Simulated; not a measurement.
The crystal is Ga2AsP (zincblende [001] superlattice) (P-4m2).

The structure was built from a prototype and need not be the compound's stable phase.

```yaml
crystal:
  lattice:
    - [3.92595, 0.00000, 0.00000]
    - [0.00000, 3.92595, 0.00000]
    - [0.00000, 0.00000, 11.07699]
  atoms:
    - { symbol: Ga, position: [0.00000, 0.00000, 0.06022] }
    - { symbol: As, position: [0.50000, 0.00000, 0.18988] }
    - { symbol: Ga, position: [0.50000, 0.50000, 0.31936] }
    - { symbol: As, position: [0.00000, 0.50000, 0.44884] }
    - { symbol: Ga, position: [0.00000, 0.00000, 0.57850] }
    - { symbol: P, position: [0.50000, 0.00000, 0.69887] }
    - { symbol: Ga, position: [0.50000, 0.50000, 0.81936] }
    - { symbol: P, position: [0.00000, 0.50000, 0.93985] }
```

The structure was relaxed with PBEsol. The runs that relaxed it are not among those shown.

Gaps computed with an electronic-structure code without a self-energy: PBEsol 1.05 eV and HSE06 2.06 eV.

Estimate the G0W0@PBEsol gap with 4×4×2 mesh, 331 empty bands, screening to 90 eV, PAW set soft_1 files.

About 1.80 eV: on its mesh the run moves the gap from 1.04 eV by +0.76 eV. A band edge moves to another state on the way. Among the scalar-relativistic levels given, HSE06 is nearest (+0.26 eV). Bands and cutoff are finite, so the gap is not at the basis limit. The miss can reach some tenths of an eV and take either sign; the mesh is an error of its own. The 4×4×2 mesh is coarse for this cell (its supercell is 16 Å along the shortest edge). The RPA ε∞ on it, from the PBEsol start, is 18.85 and 22.39; such meshes misread the long-range screening, most where the gap is narrow. The many-body steps are scalar-relativistic: spin-orbit coupling is not in them.

Run times and hardware (Ga2AsP, 8 atoms, cutoff 420 eV), all on 8 threads of Arm Neoverse V2, shared host:

| run | level | k-mesh | empty bands | screening cutoff | frequencies | wall time |
| --- | --- | --- | --- | --- | --- | --- |
| SCF and bands | PBEsol | 6×6×2 | – | – | – | 8.7 s |
| G0W0 | PBEsol | 4×4×2 | 331 | 90 eV | contour deformation | 98 s |
| SCF and bands | HSE06 | 4×4×2 | – | – | – | 49 s |

[Paths, hosts, dates, memory and timing lines, banners, echoed tables and standing remarks are left out of the program output.]

[Logs are printed without paths, hosts, clocks, repeated set-up lines and the standing remarks that a program may print on its own settings, such as how far it seeks lower states.]

[Runs of the session that timed out or met a known fault of the program may be left out.]

[Cells called generated may have been cut or substituted from an entry of the Crystallography Open Database or the Materials Project.]

[Hosts, paths, dates, database ids (printed as entryN), source tags and the programs' standing remarks are cut or masked in the printed files.]
